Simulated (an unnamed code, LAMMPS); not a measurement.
# How settings change the result for aqueous Cd2+ and Cl-, 2.5 mol of salt per kg of water at 300 K (141 atoms), part 2 of 2

Aim: see how far forces, energy, pressure and gap of aqueous Cd2+ and Cl-, 2.5 mol of salt per kg of water at 300 K (141 atoms) move when the settings change, and what each change costs. A setting counts as converged where the r.m.s. difference of forces stays under 1 % of the r.m.s. force.

unnamed code; Kohn-Sham DFT, PBE+D3(BJ), PAW (set soft_2), plane waves.

The cell: 45 O, 90 H, 2 Cd and 4 Cl. The network of contacts between molecules at the start is that of the classical potential that made the cell. The density was typed from a rule of thumb and may lie off the real one at this temperature. Only the Γ point is sampled in the main run, in a cell whose shortest periodic width is 11 Å.

So far. Step 12 (A run with a doubtful setting): The fault in the input: a threshold that can't be met (scf.convergence.dr2_threshold = -1e-06). The fix is to take out scf.convergence.dr2_threshold. Step 13 (Another setting: basis.ecutwfc = "300 eV"): Forces differ from the reference by 18 meV/Å r.m.s., 2.9 % of their size, over a tolerance of 1 %; the energy by +166 meV/atom, the pressure by -0.14 GPa and the gap by -0.021 eV.

### 15. What the reference run shows

With the settings judged, the reference run is read for its physics.

Neighbours are counted within 1.21 Å (H-O), 2.62 Å (O-Cd), 2.93 Å (Cl-Cd).

Length of the force by element and coordination:

```
element  coordination  atoms  mean length of the force (eV/Å)  spread  least   most
     Cd           all      2                             1.33   0.369  0.962   1.70
     Cl           all      4                            0.870   0.422  0.458   1.43
     Cl             0      2                            0.463  0.0047  0.458  0.468
     Cl             1      2                             1.28   0.155   1.12   1.43
      H           all     90                            0.898   0.299   0.18   1.45
      O           all     45                            0.992   0.739  0.150   2.97
      O             2     35                            0.654   0.321  0.150   1.42
      O             3     10                             2.17   0.547   1.40   2.97
```

Löwdin charges by element and coordination (they lack the spilled electrons, 0.030 e an atom on average):

```
element  coordination  atoms  mean charge (e)  spread   least    most
     Cd           all      2             1.54  0.0048    1.54    1.55
     Cl           all      4           -0.525  0.0552  -0.581  -0.451
     Cl             0      2           -0.472  0.0217  -0.494  -0.451
     Cl             1      2           -0.578  0.0021  -0.581  -0.576
      H           all     90            0.385  0.0125   0.348   0.421
      O           all     45           -0.700  0.0352  -0.767  -0.644
      O             2     35           -0.684  0.0219  -0.738  -0.644
      O             3     10           -0.754  0.0114  -0.767  -0.734
```

Density of states as counts of states in windows of 1 eV (from the Fermi level), total and the larger projections:

```
from (eV)  to (eV)  total   O p   H s  Cl p  Cd d
      -18      -17    0.0   0.0   0.0   0.0   0.0
      -17      -16    1.7   0.0   0.1   0.0   0.0
      -16      -15    2.3   0.0   0.1   0.0   0.0
      -15      -14    4.0   0.0   0.1   0.0   0.0
      -14      -11    0.0   0.0   0.0   0.0   0.0
      -11      -10    1.6   1.0   0.5   0.0   0.0
      -10       -9   44.3  29.8  12.8   0.3   0.5
       -9       -8   48.4  31.5  12.2   0.2   3.6
       -8       -7    7.0   3.5   0.8   0.1   2.3
       -7       -6   30.8  16.2   2.3   0.6   9.3
       -6       -5   36.3  28.0   2.7   1.1   0.8
       -5       -4   32.1  24.5   1.1   3.5   0.6
       -4       -3   62.8  53.0   0.6   7.4   0.7
       -3       -2   47.2  36.6   0.3   8.0   1.6
       -2       -1    3.5   1.6   0.0   1.3   0.5
       -1        1    0.0   0.0   0.0   0.0   0.0
        1        2    1.0   0.0   0.6   0.0   0.0
        2        3    1.0   0.0   0.7   0.0   0.0
        3        4   11.4   1.0   6.6   0.1   0.0
        4        5   15.4   1.3   8.1   0.2   0.0
```

Between -26 and -18 eV lie 90 more states.

The levels nearest the highest filled one (over half full), pooled over k-points and spins:

```
level less the highest filled one (eV)  occupation
                                -0.359           2
                                -0.246           2
                                -0.206           2
                                -0.134           2
                                -0.041           2
                                     0           2
                                  3.94           0
                                  5.34           0
                                  5.46           0
                                  5.51           0
                                  5.69           0
                                  5.80           0
```

Electrostatic potential energy in the ab plane at fractional z = 0.301, with atoms of H and O and Cd and Cl within 0.2 Å of it. With pseudopotentials it is smooth inside the atoms' cores, unlike the true potential.

Ten even steps from '_' (-37 eV) to '@' (6 eV), each cell a mean:
```
@@@@%%%%%%@@@@@@%%##****##%%@@@@@@@@@@@@@@@@@@@@%%@@@@@@@@@@@@@@
@@@@@@@@@@@@@@@@@@%%%%%%%%@@@@@@@@@@@@@@@@@@@@@@@@@@@@@@@@@@@@@@
@@@@@@@@@@@@@@@@@@@@@@@@@@@@@@@@@@@@@@@@@@@@@@@@@@@@@@@@@@@@@@@@
@@@@@@@@@@@@@@@@@@@@@@@@@@@@@@@@@@@@@@@@@@@@@@@@@@@@@@@@@@@@@@@@
@@@@@@@@@@@@@@@@@@@@@@@@@@@@@@@@@@@@@@@@@@@@@@@@@@@@@@@@@@@@@@@@
##@@@@@@@@@@@@@@@@@@@@@@@@@@@@@@@@@@@@@@@@@@@@@@@@@@@@@@@@@@%%##
..##@@@@@@@@@@@@@@@@@@@@@@@@@@%%%%%%%%@@@@@@@@@@@@@@@@@@@@%%==__
__++@@@@@@@@@@@@@@@@@@@@@@@@%%**++::__::%%@@@@@@@@@@@@@@@@%%..__
==%%@@@@@@@@##==--**%%@@@@@@@@%%++______**@@@@@@@@@@@@@@@@@@**--
****##%%@@##::______**@@@@@@@@@@%%++..--%%@@@@@@@@@@@@@@@@@@@@%%
------++%%##..______++@@@@@@@@@@@@%%::==%%@@@@@@@@@@@@@@@@@@%%++
::..::==##%%**--::++%%@@@@@@@@@@@@@@%%%%@@@@@@@@@@@@@@@@@@@@**--
--::--++%%@@@@%%%%@@@@@@@@@@@@@@@@@@@@@@%%@@@@@@%%%%%%****%%##==
++++**##@@@@@@@@@@@@@@@@@@@@@@@@@@@@%%--..--%%%%--..--____==%%##
%%%%%%%%@@@@@@@@@@@@@@@@@@@@@@@@@@%%**______**%%##**++....**@@@@
@@%%++--++@@@@@@@@@@@@@@@@@@@@@@@@@@%%==::++%%@@@@@@@@%%##%%@@@@
@@%%++::++@@@@@@@@@@@@@@@@@@@@@@@@@@@@@@@@@@@@@@@@@@@@@@@@@@@@@@
@@%%==__==%%@@@@@@@@@@@@**--##@@@@@@@@@@@@@@@@@@@@@@@@@@@@@@@@@@
@@@@##++##@@@@@@@@@@@@%%==..**@@@@@@@@@@@@@@@@@@@@@@@@@@@@@@@@@@
@@@@@@@@@@@@@@@@@@@@@@@@%%##%%@@@@@@@@@@@@@@@@@@@@@@@@@@@@%%%%%%
@@@@@@%%%%@@@@@@@@@@@@@@@@@@@@@@@@@@@@@@@@@@@@@@@@@@@@@@@@##++##
@@%%++::::++%%@@@@@@@@@@@@@@@@@@@@@@@@@@@@@@@@@@@@@@@@@@@@%%##%%
@@%%--____::##@@@@%%##%%%%@@@@@@@@@@@@@@@@@@@@%%%%%%@@@@@@@@@@@@
@@%%++::::++%%@@%%##****##%%@@@@@@@@@@@@@@@@@@%%%%%%@@@@@@@@@@@@
```
Columns run along a (11.2 Å; values clipped at the 3rd and 97th percentile), rows up along b (11.2 Å). Atoms in or near the plane, at fractional coordinates: H at (0.78, 0.42), O at (0.63, 0.39), O at (0.57, 0.65), H at (0.10, 0.26), H at (0.41, 0.23), O at (0.98, 0.68), Cd at (0.03, 0.51), Cl at (0.25, 0.57).

Valence density in the ab plane at fractional z = 0.301, with atoms of H and O and Cd and Cl within 0.2 Å of it. It is the smooth field of the valence electrons, not physical close to the nuclei.

Values in e/Å³, 13 rows by 16 columns, each cell a mean:
```
 0  0  0  0  0  1  0  0  0  0  0  0  0  0  0  0
 0  0  0  0  0  0  0  0  0  0  0  0  0  0  0  0
 0  0  0  0  0  0  0  0  0  0  0  0  0  0  0  0
 2  0  0  0  0  0  0  0  1  1  0  0  0  0  0  3
 2  0  0  1  1  0  0  0  2  5  1  0  0  0  0  3
 4  2  1  1  1  1  0  0  1  1  0  0  0  0  0  1
13  5  0  1  1  0  0  0  0  0  0  0  0  0  1  2
 1  1  0  0  0  0  0  0  0  2  4  1  1  3  3  0
 0  2  1  0  0  0  0  0  0  1  2  0  0  0  1  0
 0  1  0  0  0  0  1  0  0  0  0  0  0  0  0  0
 0  0  0  0  0  0  1  0  0  0  0  0  0  0  0  0
 0  1  1  0  0  0  0  0  0  0  0  0  0  0  0  0
 0  1  1  0  0  1  0  0  0  0  0  0  0  0  0  0
```
Columns run along a (11.2 Å), rows up along b (11.2 Å). Atoms in or near the plane, at fractional coordinates: H at (0.78, 0.42), O at (0.63, 0.39), O at (0.57, 0.65), H at (0.10, 0.26), H at (0.41, 0.23), O at (0.98, 0.68), Cd at (0.03, 0.51), Cl at (0.25, 0.57).

Mean Löwdin charges: Cd +1.54, Cl -0.53, H +0.39, O -0.70 e (they miss 0.97 % of the electrons, so they add up to more than the cell's charge). The largest share in the top eV of filled states is O p (74 % of the projected weight), and in the lowest eV of empty states H s (68 % of the projected weight).

### 16. Distances and neighbours

Bonds and neighbours are counted at the geometry of the runs.

Density 1.38 g/cm³, 10.05 Å³ an atom.

g(r), total and by pair (bins of 0.2 Å):

```
r (Å)  total   H-H   H-O  H-Cl  H-Cd   O-O  O-Cl
 0.90   2.50  0.00  6.15  0.00  0.00  0.00  0.00
 1.10   2.59  0.00  6.35  0.00  0.00  0.00  0.00
 1.30   0.00  0.00  0.00  0.00  0.00  0.00  0.00
 1.50   0.05  0.00  0.12  0.00  0.00  0.00  0.00
 1.70   1.38  2.42  0.96  0.00  0.00  0.00  0.00
 1.90   0.47  0.22  0.90  0.40  0.00  0.00  0.00
 2.10   0.70  0.66  0.52  2.84  0.00  0.00  0.00
 2.30   0.75  1.31  0.21  3.29  0.00  0.00  0.00
 2.50   0.62  1.27  0.09  0.24  0.94  0.26  0.00
 2.70   0.78  0.88  0.36  0.20  3.78  1.90  0.00
 2.90   0.94  0.59  0.86  0.20  3.00  2.67  0.71
 3.10   1.03  0.88  1.22  0.17  0.34  1.05  2.94
 3.30   1.30  0.95  1.83  0.56  0.00  0.66  4.40
 3.50   1.12  1.05  1.26  2.04  0.00  0.82  1.03
 3.70   1.13  1.15  1.16  1.36  0.67  1.14  0.68
 3.90   1.12  1.24  1.16  1.14  0.61  0.96  0.00
 4.10   1.09  1.18  1.07  1.12  0.75  1.12  0.36
 4.30   1.00  1.11  0.85  1.02  0.85  1.02  0.84
 4.50   0.96  0.94  0.93  1.08  0.78  1.19  1.24
 4.70   0.93  0.82  1.01  0.79  1.13  0.91  1.00
 4.90   1.00  1.10  0.87  0.97  1.56  0.84  1.97
 5.10   1.02  0.98  1.00  1.02  1.81  1.09  1.34
 5.30   0.93  0.89  0.99  1.12  1.22  0.77  0.99
 5.50   0.93  0.96  0.92  0.72  1.14  0.90  1.03
```

Bonds by pair of elements; cutoffs follow the first minimum of g(r), held within bounds set by covalent radii, and pairs that aren't listed don't count as bonded:

```
pair A-B  cutoff (Å)  bonds  mean length (Å)  spread (Å)  shortest (Å)  B about A  A about B
     H-O        1.21     90                1           0             1          1          2
    O-Cd        2.62     10             2.12       0.054          2.00      0.222          5
   Cl-Cd        2.93      2             2.52       0.007          2.51        0.5          1
```

How many atoms have how many bonded neighbours:

```
element  mean  0   1   2   3  6
     Cd     6  0   0   0   0  2
     Cl   0.5  2   2   0   0  0
      H     1  0  90   0   0  0
      O  2.22  0   0  35  10  0
```

Bond angles (no mean is given where the spread exceeds 20°):

```
  angle  count  mean (°)  spread (°)
  H-O-H     45       110           0
 Cd-O-H     20       124        10.6
 O-Cd-O     20         -           -
Cl-Cd-O     10         -           -
```

Hydrogen bonds between water molecules (O–O under 3.5 Å, H–O···O angle under 30°):

```
hydrogen bonds to other water  molecules
                            0          0
                            1          6
                            2         12
                            3         19
                            4          7
                            5          1
```

Bond length by coordination (bonds to H left out):

```
element  coordination  atoms  mean bond length (Å)
     Cl             1      2                  2.52
      O             3     10                  2.12
```

First main peaks of g(r), for some of the pairs, lie near 1.6 Å (H-H), 1.0 Å (H-O), 2.2 Å (H-Cl), 2.8 Å (H-Cd), 2.8 Å (O-O) and 3.2 Å (O-Cl). With the cutoffs above, all Cd atoms have 6, 50 % of Cl atoms have 0 and as many 1, all H atoms have 1 and 78 % of O atoms have 2 bonded neighbours. The 45 water molecules hold 2.67 hydrogen bonds each to other water on average, with a mean O–O distance of 2.83 Å.

A closer look about O40, which bears the longest force: 13 atoms, nearest first, numbered in the order of the input, with positions taken from that point.

```
 atom      x      y      z  distance (Å)  bonds  Löwdin charge (e)     Fx     Fy  Fz (eV/Å)
  O40   0.00   0.00   0.00          0.00      3              -0.77   0.85  -0.91       2.70
  H41  -0.16  -0.86   0.48          1.00      1               0.39   0.15   0.52       0.09
  H42   0.68   0.54   0.50          1.00      1               0.39  -0.41  -0.54       0.37
Cd137  -0.73   0.33  -1.84          2.00      6               1.55  -1.10   1.29       0.09
  O16   1.69   0.84   1.80          2.61      2              -0.68   0.41   0.07       0.18
 O103   1.12  -0.54  -2.58          2.86      3              -0.74   1.77  -0.84      -1.00
 O118  -0.73  -2.38   1.44          2.88      2              -0.69  -0.04  -0.04      -0.14
  O82   0.04   2.34  -1.69          2.88      3              -0.76   0.78   1.64       0.04
  H17   2.45   0.23   1.61          2.94      1               0.39  -0.34   0.29       0.49
  O13  -1.35  -1.59  -2.27          3.08      3              -0.76  -0.96  -2.61      -0.70
  H18   1.38   0.69   2.74          3.15      1               0.38   0.52  -0.43      -0.54
  H84   0.16   3.01  -0.96          3.17      1               0.39  -0.22  -0.30      -0.41
 H105   2.08  -0.28  -2.50          3.26      1               0.39  -0.62  -0.26      -0.38
```

The column of bonds counts only the pairs H-O within 1.21 Å, O-Cd within 2.62 Å, Cl-Cd within 2.93 Å; other neighbours, such as metal atoms beside each other in a compound, aren't counted, and periodic images can show an atom twice.

### 17. Summary of results

```
free energy per atom                             : -339.1419 eV/atom
pressure                                         : -0.5107 GPa
r.m.s. force component                           : 0.6093 eV/Å
gap (highest filled to lowest empty level) : 3.938 eV
wall time of the 10 DFT runs                     : 5.6 min
```

In words: Tightening the reference moves its forces by 0.96 % with a cutoff of 500 eV and 0.22 % with the k-mesh 2×2×2, within the tolerance. Of the other numerical variants, support functions high (2.0 %), cutoff 300 eV (2.9 %) and basis.ecutwfc = "300 eV" (2.9 %) lie over 1 %. Among the changes of functional, dispersion, potentials or spin set against this reference, functional PBEsol+D3(BJ) moves the forces most, by 118 meV/Å r.m.s. (19 %). At 141 atoms the run with support functions high takes roughly 21 times the time of plane waves (whose run also made extra analyses, so the like-for-like ratio is larger), in 18 SCF cycles against 9. In energy the support functions at preset levels lie below plane waves at 420 eV. Their grid holds more waves than that cutoff, so part of the difference is likely the reference's own basis error.

Between filled and empty levels lie 3.94 eV (at Γ alone); a semilocal functional tends to put such gaps too low. In a disordered cell it changes from sample to sample and from frame to frame. With the cutoffs above, all Cd atoms have 6, 50 % of Cl atoms have 0 and as many 1, all H atoms have 1 and 78 % of O atoms have 2 bonded neighbours. The 45 water molecules hold 2.67 hydrogen bonds each to other water on average, with a mean O–O distance of 2.83 Å.

**Limits.** The force components of 0.61 eV/Å r.m.s. reflect the temperature of the frame as well as the gap between the generating potential and DFT, above all in bond lengths inside molecules. The pressure of a single frame lacks the kinetic term.

Wall times in the study that this comes from, which may hold more runs than are used here (Cd2H90Cl4O45, 141 atoms), on shared hosts:

| program | run | level | k-mesh | cutoff | hardware | runs | wall time |
| --- | --- | --- | --- | --- | --- | --- | --- |
| unnamed code | SCF and DOS | PBE+D3(BJ) | 1×1×1 | 420 eV | 8 threads of Intel Xeon Platinum 8375C at 2.90GHz (Ice Lake) | 1 | 10 s |
| unnamed code | SCF and DOS | revPBE+D3(BJ) | 1×1×1 | 420 eV | 8 threads of Intel Xeon Platinum 8375C at 2.90GHz (Ice Lake) | 1 | 7.9 s |
| unnamed code | SCF and DOS | PBE+D3(BJ), high-accuracy support functions | 1×1×1 | 631 eV | 8 threads of Intel Xeon Platinum 8375C at 2.90GHz (Ice Lake) | 1 | 3.5 min |
| unnamed code | SCF and DOS | – | 1×1×1 | 420 eV | 8 threads of Intel Xeon Platinum 8375C at 2.90GHz (Ice Lake) | 1 | 15 s |
| unnamed code | SCF and DOS | PBE+D3(BJ) | 2×2×2 | 420 eV | 8 threads of Intel Xeon Platinum 8375C at 2.90GHz (Ice Lake) | 1 | 62 s |
| unnamed code | SCF and DOS (altered settings) | PBE+D3(BJ) | 1×1×1 | 300 eV | 8 threads of Intel Xeon Platinum 8375C at 2.90GHz (Ice Lake) | 2 | 5.3 to 5.6 s each |
| unnamed code | SCF and DOS | RPBE+D3(BJ) | 1×1×1 | 420 eV | 8 threads of Intel Xeon Platinum 8375C at 2.90GHz (Ice Lake) | 1 | 7.5 s |
| unnamed code | SCF and DOS | PBEsol+D3(BJ) | 1×1×1 | 420 eV | 8 threads of Intel Xeon Platinum 8375C at 2.90GHz (Ice Lake) | 1 | 7.3 s |
| unnamed code | SCF and DOS | PBE+D3(BJ) | 1×1×1 | 500 eV | 8 threads of Intel Xeon Platinum 8375C at 2.90GHz (Ice Lake) | 1 | 8.9 s |
| unnamed code | SCF (ended with an error) | PBE+D3(BJ) | – | – | 8 threads of Intel Xeon Platinum 8375C at 2.90GHz (Ice Lake) | 1 | 0.03 s |

[Logs are printed without paths, hosts, clocks, repeated set-up lines and the standing remarks that a program may print on its own settings, such as how far it seeks lower states.]

[Hosts, paths, dates, database ids (printed as entryN), source tags and the programs' standing remarks are cut or masked in the printed files.]
